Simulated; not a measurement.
## The perfect Pt wire of staggered 4-rings

What gap, if any, does the Pt wire of staggered 4-rings have, and how does it change with the functional and under strain?

Main program and level: unnamed code; DFT PBE, plane waves, PAW; relaxation of a wire's period, in the first sound run; inputs show where later runs differ.

### Step 1. Set-up

The cell holds 8 atoms: 8 Pt. Cell: a = 10.691 Å, b = 10.691 Å, c = 4.604 Å, α = 90.0°, β = 90.0°, γ = 90.0°. Vacuum lies along a and b. The structure's axis is c.

### Step 2. Relaxing the period

Band widths follow the bond lengths, so the wire is relaxed first. The atoms and the third cell vector are free; the box across stays fixed as vacuum. Moments are seeded so that a magnetic state can form if it lies lower. A Fermi-Dirac smearing is set since the result may be a metal. The pressure printed is a third of the stress's trace over the whole box, vacuum included; only the stress along the axis is relaxed.

The input, input.yaml:

```yaml
crystal:
  lattice:
    - [10.691, 0.0, 0.0]
    - [0.0, 10.691, 0.0]
    - [0.0, 0.0, 4.6038308309]
  atoms:
    - { symbol: Pt, position: [0.318024507, 0.499981293, 0.0], spin: 0.48 }
    - { symbol: Pt, position: [0.499981293, 0.681938079, 0.0], spin: 0.48 }
    - { symbol: Pt, position: [0.499981293, 0.318024507, 0.0], spin: 0.48 }
    - { symbol: Pt, position: [0.681938079, 0.499981293, 0.0], spin: 0.48 }
    - { symbol: Pt, position: [0.371318415, 0.62864417, 0.5], spin: 0.48 }
    - { symbol: Pt, position: [0.371318415, 0.371318415, 0.5], spin: 0.48 }
    - { symbol: Pt, position: [0.62864417, 0.62864417, 0.5], spin: 0.48 }
    - { symbol: Pt, position: [0.62864417, 0.371318415, 0.5], spin: 0.48 }
magnetization:
  spin_polarized: true
kpoints:
  mp_grid: { grid: [1, 1, 18] }
scf:
  occupations: { method: fermi_dirac, width: 0.05 }
hamiltonian:
  xc: pbe
relax:
  cell: { fix: [a, b, alpha, beta, gamma] }
  max_steps: 60
```

Launch:

```sh
$ dft run input.yaml --threads 8 --pin off --max-ram 16384MiB --backend cpu --events-out ev --progress --plain --runs-dir out
```

Numbers of over 12 decimals in the logs are rounded to 6 here.

Output:

```text
Engine: dft, aarch64-unknown-linux-gnu
Pseudopotentials: kind: paw
Pseudopotential: Pt, paw, valence charge 18, recommended cutoff 420 eV (normal), Pt.paw
Functional definition: PBE
  parameter kappa = 0.804
  parameter beta = 0.066725
  exchange = pbe_x(kappa = kappa, mu = beta*pi^2/3)
  correlation = pbe_c(beta = beta)
Crystal: 8 atoms, lattice volume = 526.206 Å³
Basis set: ecut = 420 eV, 10323 PW (Γ), exchange–correlation on 144×144×64 points (8 copies of the dense FFT grid, shifted against one another)
Bands: 89, of which v1, the nominal top of the filled ones, is band 72 counted from 1 (71 counted from 0)
Symmetry: 16 space group operations
Space group: P4/mmm (ITA 123), of the structure as read, at distance tolerance 8.1e-5 Å
Magnetic group: BNS 123.339 (UNI 999), of the structure as read, at distance tolerance 8.1e-5 Å
k-points: 10 of 18
Non-local potential: Pt, projectors of the file, l = 0: 3, l = 1: 2, l = 2: 2, l = 3: 1
PAW form: soft (Blöchl's): semilocal exchange-correlation on the pseudo side does not see the compensation charge
PAW one-centre angular grid: Pt, 590 points (default); XC on 64 Gauss nodes
Initial density: superposition of atomic densities (neutral atoms: chi_scale 0, normalization atom)
Starting moments: Σ|m| = 3.84 μB on 8 of 8 sites
Initial wavefunctions: pseudopotential atomic-orbital guess
Functional: x = pbe(κ = 0.804, μ = 0.219515), c = pbe(β = 0.066725)
SCF iter   1: F=—  HF=-100173.302977 eV  |F-HF|=—  |Δ(HF+E_count)|=         —  Δρ=1.95e-2 (↑1.48e-2 ↓1.95e-2)  dr2=5.99e0  dr2_m=1.18e-1  M=3.737 μB ∫|m|=3.741 μB  β_m=0.30  ethr=3.10e-3  ⟨swp⟩=6.5  Hψ=6569  notcnv=0  defer=31
Mixer restart at iter 1: flushing history
preconditioner: auto → LDOS  [metal: Δε(μ)=0.010 eV  Ē_g=5.963 eV  σ=0.050 eV  W_gap=0.05  n_scr=94 (ndim 8)  ℏωp=14.5 eV  f_vac=0.619  D(μ)=20.39/eV (n_scr^D=158)]
spin=Collinear: LDOS preconditioning applied to the charge; magnetization (m = ρ↑ − ρ↓) channel mixes plain (no charge-response kernel on spin).
SCF iter   2: F=—  HF=-100172.445132 eV  |F-HF|=—  |Δ(HF+E_count)|=   8.58e-1  Δρ=1.23e-2 (↑8.24e-3 ↓1.23e-2)  dr2=1.26e0  dr2_m=7.64e-2  M=3.871 μB ∫|m|=3.882 μB  β_m=0.41  ethr=3.10e-3  ⟨swp⟩=2.0  Hψ=3006  notcnv=0  defer=140
SCF iter   3: F=—  HF=-100172.772527 eV  |F-HF|=—  |Δ(HF+E_count)|=   3.27e-1  Δρ=5.59e-3 (↑3.49e-3 ↓5.59e-3)  dr2=1.15e-1  dr2_m=3.41e-2  M=4.098 μB ∫|m|=4.131 μB  β_m=0.55  ethr=8.76e-4  ⟨swp⟩=2.0  Hψ=2756  notcnv=0  defer=140
SCF iter   4: F=—  HF=-100172.979933 eV  |F-HF|=—  |Δ(HF+E_count)|=         —  Δρ=4.39e-3 (↑3.75e-3 ↓4.39e-3)  dr2=7.08e-3  dr2_m=7.68e-2  M=5.125 μB ∫|m|=5.185 μB  β_m=0.55  ethr=7.97e-5  ⟨swp⟩=2.0  Hψ=3017  notcnv=0  defer=140
SCF iter   5: F=—  HF=-100173.000645 eV  |F-HF|=—  |Δ(HF+E_count)|=   2.07e-2  Δρ=2.36e-3 (↑2.27e-3 ↓2.36e-3)  dr2=4.95e-4  dr2_m=2.56e-2  M=5.307 μB ∫|m|=5.392 μB  β_m=0.77  ethr=4.92e-6  ⟨swp⟩=2.0  Hψ=3286  notcnv=0  defer=140
SCF iter   6: F=—  HF=-100173.005374 eV  |F-HF|=—  |Δ(HF+E_count)|=   4.73e-3  Δρ=3.76e-4 (↑1.42e-4 ↓3.76e-4)  dr2=1.05e-3  dr2_m=2.17e-4  M=5.444 μB ∫|m|=5.568 μB  β_m=0.74  ethr=3.44e-7  ⟨swp⟩=3.0  Hψ=4172  notcnv=0  defer=140
SCF iter   7: F=—  HF=-100173.005458 eV  |F-HF|=—  |Δ(HF+E_count)|=   8.45e-5  Δρ=7.63e-5 (↑6.44e-5 ↓7.63e-5)  dr2=6.86e-6  dr2_m=2.18e-5  M=5.440 μB ∫|m|=5.563 μB  β_m=0.87  ethr=3.44e-7  ⟨swp⟩=3.0  Hψ=3940  notcnv=0  defer=140
SCF iter   8: F=—  HF=-100173.005448 eV  |F-HF|=—  |Δ(HF+E_count)|=   9.95e-6  Δρ=2.47e-5 (↑9.71e-6 ↓2.47e-5)  dr2=2.50e-6  dr2_m=8.10e-7  M=5.443 μB ∫|m|=5.569 μB  β_m=0.85  ethr=4.77e-9  ⟨swp⟩=3.0  Hψ=3882  notcnv=0  defer=140
SCF iter   9: F=—  HF=-100173.005449 eV  |F-HF|=—  |Δ(HF+E_count)|=   1.11e-6  Δρ=4.76e-6 (↑4.06e-6 ↓4.76e-6)  dr2=1.83e-7  dr2_m=5.73e-8  M=5.443 μB ∫|m|=5.570 μB  β_m=0.84  ethr=1.74e-9  ⟨swp⟩=2.4  Hψ=3248  notcnv=0  defer=140
SCF iter  10: F=—  HF=-100173.005449 eV  |F-HF|=—  |Δ(HF+E_count)|=   1.17e-7  Δρ=2.23e-6 (↑1.16e-6 ↓2.23e-6)  dr2=1.63e-8  dr2_m=1.13e-8  M=5.443 μB ∫|m|=5.570 μB  β_m=0.90  ethr=1.27e-10  ⟨swp⟩=2.5  Hψ=3284  notcnv=0  defer=140
SCF iter  11: F=-100173.005449 eV  HF=-100173.005449 eV  |F-HF|=7.07e-9  |Δ(HF+E_count)|=   2.18e-8  Δρ=9.12e-7 (↑5.48e-7 ↓9.12e-7)  dr2=1.01e-8  dr2_m=1.13e-9  M=5.443 μB ∫|m|=5.570 μB  ethr=1.13e-11  ⟨swp⟩=1.9  Hψ=5923  notcnv=0
SCF 1 converged in 11 iterations: F = -100173.005449 eV  dr2 = 1.01e-8
  greatest PAW one-centre occupation: 1.000 electrons in one spin orbital (limit 2), on the Pt atom at site 7 (counted from 0), in its partial waves of l = 0
relax step   1: F+E_penalty+E_count = -100173.00544939 eV  Δ(F+E_penalty+E_count) = +0.000e0 eV  max|allowed force component| = 1.255e0 eV/Å  Δτ_max = 0.0000 Å  P = -3.208 GPa  Ω = 526.206 Å³  fix = [a, b, alpha, beta, gamma]  reactions: a -2.894, b -2.894 GPa  (11 SCF iters, dr2 threshold 1.00e-7 eV, accepted)
Crystal: 8 atoms, lattice volume = 510.836 Å³
Basis set: ecut = 420 eV, 10027 PW (Γ), exchange–correlation on 144×144×64 points (8 copies of the dense FFT grid, shifted against one another)
Initial density: handed on by an earlier stage of this run
Starting moments: Σ|m| = 3.84 μB on 8 of 8 sites; this step starts from the density that it was given
Initial wavefunctions: those handed on with the density
iter 1 solved again at ethr=6.78e-4 eV; its pass at ethr=3.10e-3 eV (dr2=9.77e-1 eV) is discarded
SCF iter   1: F=—  HF=-100172.446871 eV  |F-HF|=—  |Δ(HF+E_count)|=         —  Δρ=1.45e-2 (↑1.15e-2 ↓1.45e-2)  dr2=9.68e-1  dr2_m=3.43e-1  M=3.852 μB ∫|m|=3.957 μB  β_m=0.30  ethr=6.78e-4  ⟨swp⟩=2.9  Hψ=8531  notcnv=0
preconditioner: auto → LDOS  [metal: Δε(μ)=0.027 eV  Ē_g=6.783 eV  σ=0.050 eV  W_gap=0.13  n_scr=94 (ndim 8)  ℏωp=14.7 eV  f_vac=0.649  D(μ)=11.15/eV (n_scr^D=78)]
spin=Collinear: LDOS preconditioning applied to the charge; magnetization (m = ρ↑ − ρ↓) channel mixes plain (no charge-response kernel on spin).
SCF iter   2: F=—  HF=-100172.352011 eV  |F-HF|=—  |Δ(HF+E_count)|=   9.49e-2  Δρ=1.04e-2 (↑7.45e-3 ↓1.04e-2)  dr2=2.58e-1  dr2_m=1.76e-1  M=3.828 μB ∫|m|=3.922 μB  β_m=0.52  ethr=6.72e-4  ⟨swp⟩=2.5  Hψ=2570  notcnv=0
SCF iter   3: F=—  HF=-100172.405519 eV  |F-HF|=—  |Δ(HF+E_count)|=   5.35e-2  Δρ=2.89e-3 (↑1.61e-3 ↓2.89e-3)  dr2=4.22e-2  dr2_m=1.41e-2  M=3.783 μB ∫|m|=3.857 μB  β_m=0.52  ethr=1.79e-4  ⟨swp⟩=2.0  Hψ=2920  notcnv=0
SCF iter   4: F=—  HF=-100172.412670 eV  |F-HF|=—  |Δ(HF+E_count)|=   7.15e-3  Δρ=7.16e-4 (↑6.64e-4 ↓7.16e-4)  dr2=1.42e-3  dr2_m=1.69e-3  M=3.705 μB ∫|m|=3.772 μB  β_m=0.57  ethr=2.93e-5  ⟨swp⟩=2.0  Hψ=2979  notcnv=0  defer=60
[...]
SCF iter  12: F=-100173.531575 eV  HF=-100173.531575 eV  |F-HF|=2.91e-11  |Δ(HF+E_count)|=  1.46e-11  Δρ=3.25e-8 (↑3.25e-8 ↓2.56e-8)  dr2=2.30e-11  dr2_m=1.88e-12  M=5.338 μB ∫|m|=5.449 μB  ethr=1.00e-12  ⟨swp⟩=3.6  Hψ=6007  notcnv=0
SCF 3 converged in 12 iterations: F = -100173.531575 eV  dr2 = 2.30e-11
relax step   3: F+E_penalty+E_count = -100173.53157537 eV  Δ(F+E_penalty+E_count) = -5.261e-1 eV  max|allowed force component| = 3.995e-1 eV/Å  Δτ_max = 0.0597 Å  P = -0.913 GPa  Ω = 518.345 Å³  energy of the carried Pulay correction = +8.550e-4 eV  fix = [a, b, alpha, beta, gamma]  reactions: a -0.864, b -0.864 GPa  (12 SCF iters, accepted)
[...]
relax step   4: F+E_penalty+E_count = -100173.57394208 eV  Δ(F+E_penalty+E_count) = -4.237e-2 eV  max|allowed force component| = 4.187e-2 eV/Å  Δτ_max = 0.0209 Å  P = -0.050 GPa  Ω = 516.707 Å³  energy of the carried Pulay correction = +1.035e-3 eV  fix = [a, b, alpha, beta, gamma]  reactions: a -0.039, b -0.039 GPa  (7 SCF iters, dr2 threshold 8.00e-7 eV, accepted)
[...]
relax step   5: F+E_penalty+E_count = -100173.57433823 eV  Δ(F+E_penalty+E_count) = -3.962e-4 eV  max|allowed force component| = 6.789e-3 eV/Å  Δτ_max = 0.0028 Å  P = +0.061 GPa  Ω = 516.552 Å³  energy of the carried Pulay correction = +1.052e-3 eV  fix = [a, b, alpha, beta, gamma]  reactions: a +0.072, b +0.072 GPa  (6 SCF iters, dr2 threshold 1.10e-7 eV, accepted)
Initial wavefunctions: pseudopotential atomic-orbital guess (no wavefunctions were taken with the density)
iter 1 solved again at ethr=1.40e-6 eV; its pass at ethr=3.10e-3 eV (dr2=2.01e-3 eV) is discarded
SCF iter   1: F=—  HF=-100173.572359 eV  |F-HF|=—  |Δ(HF+E_count)|=         —  Δρ=1.97e-5 (↑1.97e-5 ↓1.74e-5)  dr2=1.99e-6  dr2_m=4.72e-8  M=5.257 μB ∫|m|=5.360 μB  β_m=0.65  ethr=1.40e-6  ⟨swp⟩=3.8  Hψ=11606  notcnv=0
eigensolver tolerance schedule: the retry pair's looser diagonalisation over-reported the residual by 1011.24 of it (diagonalisation noise at 0.84 of the residual, at the tolerance the schedule requests for it); recorded, not acted on — ethr = c·dr2/N_el stays at c = 1.0e-1
preconditioner: auto → LDOS  [metal: Δε(μ)=0.044 eV  Ē_g=6.291 eV  σ=0.050 eV  W_gap=0.21  n_scr=30 (ndim 8)  ℏωp=14.6 eV  f_vac=0.632  D(μ)=9.57/eV (n_scr^D=54)]
spin=Collinear: LDOS preconditioning applied to the charge; magnetization (m = ρ↑ − ρ↓) channel mixes plain (no charge-response kernel on spin).
SCF iter   2: F=—  HF=-100173.572962 eV  |F-HF|=—  |Δ(HF+E_count)|=   6.03e-4  Δρ=7.02e-6 (↑7.02e-6 ↓6.41e-6)  dr2=1.85e-7  dr2_m=5.15e-9  M=5.257 μB ∫|m|=5.360 μB  β_m=0.54  ethr=1.38e-9  ⟨swp⟩=3.0  Hψ=4040  notcnv=0
SCF iter   3: F=—  HF=-100173.572962 eV  |F-HF|=—  |Δ(HF+E_count)|=   3.31e-7  Δρ=2.66e-6 (↑2.66e-6 ↓2.57e-6)  dr2=3.06e-8  dr2_m=1.01e-9  M=5.257 μB ∫|m|=5.360 μB  β_m=0.60  ethr=1.29e-10  ⟨swp⟩=2.1  Hψ=2602  notcnv=0
SCF iter   4: F=—  HF=-100173.572962 eV  |F-HF|=—  |Δ(HF+E_count)|=   5.75e-8  Δρ=5.75e-7 (↑5.75e-7 ↓5.57e-7)  dr2=1.24e-8  dr2_m=2.68e-10  M=5.257 μB ∫|m|=5.360 μB  β_m=0.55  ethr=2.12e-11  ⟨swp⟩=2.1  Hψ=2910  notcnv=0
SCF iter   5: F=—  HF=-100173.572962 eV  |F-HF|=—  |Δ(HF+E_count)|=   1.41e-9  Δρ=3.45e-7 (↑3.33e-7 ↓3.45e-7)  dr2=9.93e-10  dr2_m=1.47e-10  M=5.257 μB ∫|m|=5.360 μB  β_m=0.75  ethr=8.61e-12  ⟨swp⟩=2.0  Hψ=2564  notcnv=0
SCF iter   6: F=—  HF=-100173.572962 eV  |F-HF|=—  |Δ(HF+E_count)|=   1.43e-9  Δρ=7.99e-8 (↑7.64e-8 ↓7.99e-8)  dr2=1.86e-10  dr2_m=2.91e-12  M=5.257 μB ∫|m|=5.360 μB  β_m=0.72  ethr=1.00e-12  ⟨swp⟩=2.0  Hψ=2614  notcnv=0
SCF iter   7: F=-100173.572962 eV  HF=-100173.572962 eV  |F-HF|=2.91e-11  |Δ(HF+E_count)|=  2.91e-11  Δρ=2.37e-8 (↑1.62e-8 ↓2.37e-8)  dr2=6.80e-12  dr2_m=5.39e-13  M=5.257 μB ∫|m|=5.360 μB  ethr=1.00e-12  ⟨swp⟩=3.0  Hψ=5888  notcnv=0
SCF 6 converged in 7 iterations: F = -100173.572962 eV  dr2 = 6.80e-12
  greatest PAW one-centre occupation: 1.000 electrons in one spin orbital (limit 2), on the Pt atom at site 2 (counted from 0), in its partial waves of l = 0
relax step   6: F+E_penalty+E_count = -100173.57296243 eV  Δ(F+E_penalty+E_count) = +1.376e-3 eV  max|allowed force component| = 6.941e-3 eV/Å  Δτ_max = 0.0000 Å  P = +0.065 GPa  Ω = 516.552 Å³  fix = [a, b, alpha, beta, gamma]  reactions: a +0.074, b +0.074 GPa  stress off target by 4.88e-2 GPa on what of the cell is left free  SCF on the basis re-selected at this cell (its energy is not comparable with the rows above)  (7 SCF iters)
basis re-selected at this cell: Δ(F+E_penalty+E_count) = +1.376e-3 eV, ΔP = +0.004 GPa vs the last step (what re-selecting the basis moved, of the pressure what is left beyond the Pulay correction that the steps carried, after the strain that the cell walked since its last selection, with what the two solves' SCF thresholds leave and, on support functions, any second-order correction that the steps lacked; it is no m [...]
SCF converged after 7 iterations
Magnetization: 5.2575 μB (74.6287 up, 69.3713 down)
Absolute magnetization: 5.3605 μB (∫|ρ↑−ρ↓|, with the PAW one-centre terms)
Spin contamination: 0.0177 ħ² per cell (⟨S²⟩ above its minimum at these occupations)
Per-site moments (μB) at R_I (Å): [(0.564077, 1.086204), (0.564077, 1.086204), (0.564077, 1.086204), (0.564077, 1.086204), (0.564060, 1.086973), (0.564060, 1.086973), (0.564060, 1.086973), (0.564060, 1.086973)]
Free energy (F): -100173.572962 eV
Harris-Foulkes:  -100173.572962 eV  (|F-HF|=2.91e-11)
Internal energy: -100173.489694 eV  (E = F + TS)
E sigma→0 (E₀):  -100173.531328 eV
Entropy (-TS):   -0.083268 eV (-10.409 meV/atom)
Fermi energy:    1.273327 eV
--- Per-component energies (eV) ---
  E_band       = -4090.573051
  E_kinetic    = 5096.423590
  E_local      = -65561.379604  (includes V_loc(G=0)·N_el)
  E_nonlocal   = 1609.215711
  E_hartree    = 29743.953753
  E_xc         = -2081.685090
  E_vxc        = -2404.466614  (∫ρ·V_xc dr)
  E_paw        = -75637.568691  (= ΣΔE_a)
  E_vpaw       = -2318.274498  (= ΣTr[D̂ρ^β])
  E_aug_tail   = 0.001535  (compensation charges beyond the density's cutoff)
  E_ewald      = 6657.549102
  E_smearing   = -0.083268  (= −TS)
  E_closure    = 0.000000  (closes the sum)
  Σ components = -100173.572962   (vs F -100173.572962, Δ=0.00e0)
--- Forces (eV/Å), atoms counted from 1 ---
  atom   1  Pt    -0.00694092    -0.00000000    -0.00000000
  atom   2  Pt     0.00000000     0.00694092     0.00000000
  atom   3  Pt    -0.00000000    -0.00694092    -0.00000000
  atom   4  Pt     0.00694092     0.00000000     0.00000000
  atom   5  Pt    -0.00534417     0.00534417    -0.00000000
  atom   6  Pt    -0.00534417    -0.00534417    -0.00000000
  atom   7  Pt     0.00534417     0.00534417     0.00000000
  atom   8  Pt     0.00534417    -0.00534417     0.00000000
  max |Σ_I F_I| component: 5.20e-18 eV/Å
--- Stress (GPa, compression-positive) ---
        0.073789       0.000000      -0.000000
        0.000000       0.073789       0.000000
       -0.000000       0.000000       0.048831
  P = ⅓ Tr σ = 0.0655 GPa (0.655 kbar)
--- Relaxed structure (5 steps of the walk, 4 accepted, 1 SCFs on fresh bases) ---
  F+E_penalty+E_count = -100173.57296243 eV   max|allowed force component| = 6.941e-3 eV/Å   (the final SCF, on the basis selected at the relaxed cell)
  cell:  # Å, volume = 516.5520 Å³
    - [10.691, 0, 0]
    - [0, 10.691, 0]
    - [0, 0, 4.519365]
  atoms:
    - { symbol: Pt, position: [0.325819, 0.49998129275, 0] }
    - { symbol: Pt, position: [0.49998129275, 0.674144, 0] }
    - { symbol: Pt, position: [0.49998129275, 0.325819, 0] }
    - { symbol: Pt, position: [0.674144, 0.49998129275, 0] }
    - { symbol: Pt, position: [0.376743, 0.623220, 0.500000] }
    - { symbol: Pt, position: [0.376743, 0.376743, 0.500000] }
    - { symbol: Pt, position: [0.623220, 0.623220, 0.500000] }
    - { symbol: Pt, position: [0.623220, 0.376743, 0.500000] }
```

Elapsed: 1.8 min, on 8 threads of Arm Neoverse N1, shared host; peak memory 2.2 GiB; 13 min of CPU time.

Step by step:

```csv
step,energy less that of the first step (eV),largest force component (eV/Å),pressure (GPa),volume (Å³)
1,0.0000,1.2555,-3.21,526.21
2,0.5893,2.6429,5.77,510.84
3,-0.5261,0.3995,-0.91,518.35
4,-0.5685,0.0419,-0.05,516.71
5,-0.5689,0.0068,0.06,516.55
6*,-0.5675,0.0069,0.07,516.55
```

Relaxation steps marked * repeat the geometry before them on a plane-wave basis chosen anew for their cell, so energy and pressure can jump there. Relaxation step 2 was tried and not accepted.

The run keeps the 16 symmetry operations that it works with, so distortions that break them were not tested.

```csv
cell as run,before,after,change
c (Å),4.604,4.519,-1.8 %
```

The atoms that moved most (Å, along periodic axes as changes of fractional coordinates times the final cell, across vacuum about the mean position):

```csv
atom,dx,dy,dz,length
Pt2,0.000,-0.083,0.000,0.083
Pt4,-0.083,0.000,0.000,0.083
Pt1,0.083,0.000,0.000,0.083
Pt3,0.000,0.083,0.000,0.083
Pt6,0.058,0.058,0.000,0.082
Pt5,0.058,-0.058,0.000,0.082
Pt8,-0.058,0.058,0.000,0.082
Pt7,-0.058,-0.058,0.000,0.082
```

This step gave:

- energy at zero smearing: -100173.5313 eV
- total moment: 5.257 μB
- absolute moment: 5.361 μB
- cell length along the wire: 4.519 Å

Site moment by atom:

```csv
atom,site moment (μB)
Pt1,0.564
Pt2,0.564
Pt3,0.564
Pt4,0.564
Pt5,0.564
Pt6,0.564
Pt7,0.564
Pt8,0.564
```

The cell's length comes to 4.519 Å with an absolute moment of 5.36 μB a cell.

(Part 1 of 4 ends here.)

[Logs are printed without paths, hosts, clocks, repeated set-up lines and the standing remarks that a program may print on its own settings, such as how far it seeks lower states.]

[Hosts, paths, dates, database ids (printed as entryN), source tags and the programs' standing remarks are cut or masked in the printed files.]
